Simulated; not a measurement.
Entries from a set of simulations; values are calculated unless marked as measured.

## Simulated STM of 1T-MgBrI, 2 layers, AA

The cell holds 6 atoms: 2 I, 2 Mg and 2 Br. Cell: a = 3.997 Å, b = 3.997 Å, c = 26.741 Å, α = 90.0°, β = 90.0°, γ = 120.0°. Vacuum lies along c.

- method: plane-wave DFT, PBE-D4, built-in PAW; Tersoff-Hamann images (and 4 further levels or steps)
- program: unnamed code
- settings of one run: cutoff 420 eV, 18×18×1 k-mesh, smearing width 0.05 eV, surface 1T-MgBrI, 2 layers, AA, biases (-1, -1.5, -2.5, 1, 1.5, 2.5) V, heights (3, 5) Å, PAW set soft 2
- cost: 7 runs, 4 min in all on 4 threads of Intel Xeon Platinum 8375C at 2.90GHz (Ice Lake), shared host (the runs of this entry)
- notes: The program’s warnings: published levels not confirmed and xc potential rough in thin density. Spin-orbit coupling is left out, which matters for the bands of elements this heavy.
- ionisation energy, upper face: 6.22 eV
- filled states, sample bias -2.5 V, setpoint the mean density at 3 Å: corrugation 0.45 Å, highest over Br
- filled states, sample bias -2.5 V, setpoint the mean density at 5 Å: corrugation 0.12 Å, highest over Br
- empty states, sample bias +2.5 V, setpoint the mean density at 3 Å: corrugation 0.16 Å, highest 2.3 Å off the nearest upper atom (Br)
- empty states, sample bias +2.5 V, setpoint the mean density at 5 Å: corrugation 0.034 Å, highest 2.3 Å off the nearest upper atom (Br)

The bright spots lie over Br in the filled states and over a site between the upper atoms in the empty states, with corrugations from 0.034 to 0.45 Å. Between 3 and 5 Å the density falls as exp(−2κz) with κ from 0.77 to 1.38 Å⁻¹, so the current drops by a factor of 4.6 to 16 per ångström.

[Hosts, paths, dates, database ids (printed as entryN), source tags and the programs' standing remarks are cut or masked in the printed files.]
